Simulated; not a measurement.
# Calculated records

## Surface bands of Pt(111), 13 layers

The cell holds 13 atoms: 13 Pt. Its edges and angles: a = 2.772 Å, b = 2.772 Å, c = 45.159 Å, α = 90.0°, β = 90.0°, γ = 60.0°. Vacuum lies along c.

```
method                                                            : plane-wave DFT, PBE, built-in PAW (and 1 further level or step)
program                                                           : unnamed code
settings of one run                                               : cutoff 420 eV, 18×18×1 k-mesh, Fermi-Dirac occupations, smearing width 0.05 eV, surface Pt(111), 13 layers, PAW set soft 2
cost                                                              : 5 runs, 63 min in all on 4 threads of Arm Neoverse V1, shared host (the runs of this entry)
notes                                                             : The program’s warnings: xc potential rough in thin density. The slab has an inversion centre, so with spin-orbit coupling every level stays doubly degenerate, and a Rashba splitting of one face can’t be read off as a split pair. The in-plane lattice is held at a typed value, so part of the relaxation answers the strain against the functional’s own lattice constant. Image-potential states are missing at this level, since the potential falls off too fast in the vacuum.
work function                                                     : 5.72 eV
surface-weighted level nearest the Fermi level at the zone centre : 0.184 eV
surface-weighted level nearest the Fermi level at K               : -0.557 eV
surface-weighted level nearest the Fermi level at M               : 0.670 eV
```

15 levels at the symmetry points, from 3 eV under the Fermi level to 2.0 eV over it, pass the bound for weight on the outer layers; the nearest lies at +0.18 eV at Γ. Levels are listed where the outer two layers of both faces together hold 0.3 more of the projected weight than an even spread would give them (0.9 at most); these levels are without spin-orbit coupling; free-electron-like surface states are only partly caught by such projections, and levels that are merely confined by the slab can pass too.

[Logs are printed without paths, hosts, clocks, repeated set-up lines and the standing remarks that a program may print on its own settings, such as how far it seeks lower states.]

[Hosts, paths, dates, database ids (printed as entryN), source tags and the programs' standing remarks are cut or masked in the printed files.]

[Maps of the electrostatic potential energy from the program leave out the sawtooth potential of an applied field or a dipole correction, so their vacuum need not be flat; planar profiles and work functions include it.]
